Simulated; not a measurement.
### NbRhC2: relaxing a made-up structure

The structure is trigonal, space group R-3m (No. 166). The conventional cell has a = 3.225 Å, b = 3.225 Å, c = 13.672 Å, α = 90.00°, β = 90.00°, γ = 120.00°. Rh has 6 C at 2.15 Å nearest. Nearest to Nb lie 6 C at 2.22 Å. Nearest to C lie 3 Rh at 2.15 Å and 3 Nb at 2.22 Å. Farther neighbours are not listed.

```
Rh Nb C
1.0
     1.61268    0.93108    4.55746
    -1.61268    0.93108    4.55746
     0.00000   -1.86216    4.55746
Rh Nb C
1 1 2
Direct
  0.50000 0.50000 0.50000
  0.00000 0.00000 0.00000
  0.24560 0.24560 0.24560
  0.75440 0.75440 0.75440
```

* method: DFT, PBEsol, plane-wave PAW, files of the set soft_1, scalar-relativistic, no spin, cell and ions relaxed at zero pressure; PAW set soft_1 (and 1 further level or step)
* program: unnamed code
* settings of one run: cutoff 420 eV, 10×10×10 k-mesh, Fermi-Dirac occupations, smearing width 0.05 eV, PAW set soft 1
* cost: 2 runs, 15 s in all on 4 threads of AMD EPYC 7B13 (Zen 3), shared host (the runs of this entry)
* notes: Bands cross the Fermi level, so it is a metal or semimetal at this level. The runs have no spin, and magnetism wasn’t tested.
* space group, relaxed: R-3m
* conventional cell: a = 3.225, b = 3.225, c = 13.672 Å; α = 90.0°, β = 90.0°, γ = 120.0°
* volume per atom: 10.26 Å³ (guess 10.10)

NbRhC2 relaxes to R-3m with a = 3.225, b = 3.225 and c = 13.672 Å. The guessed volume was 2 % too small.

[Logs are printed without paths, hosts, clocks, repeated set-up lines and the standing remarks that a program may print on its own settings, such as how far it seeks lower states.]

[Hosts, paths, dates, database ids (printed as entryN), source tags and the programs' standing remarks are cut or masked in the printed files.]
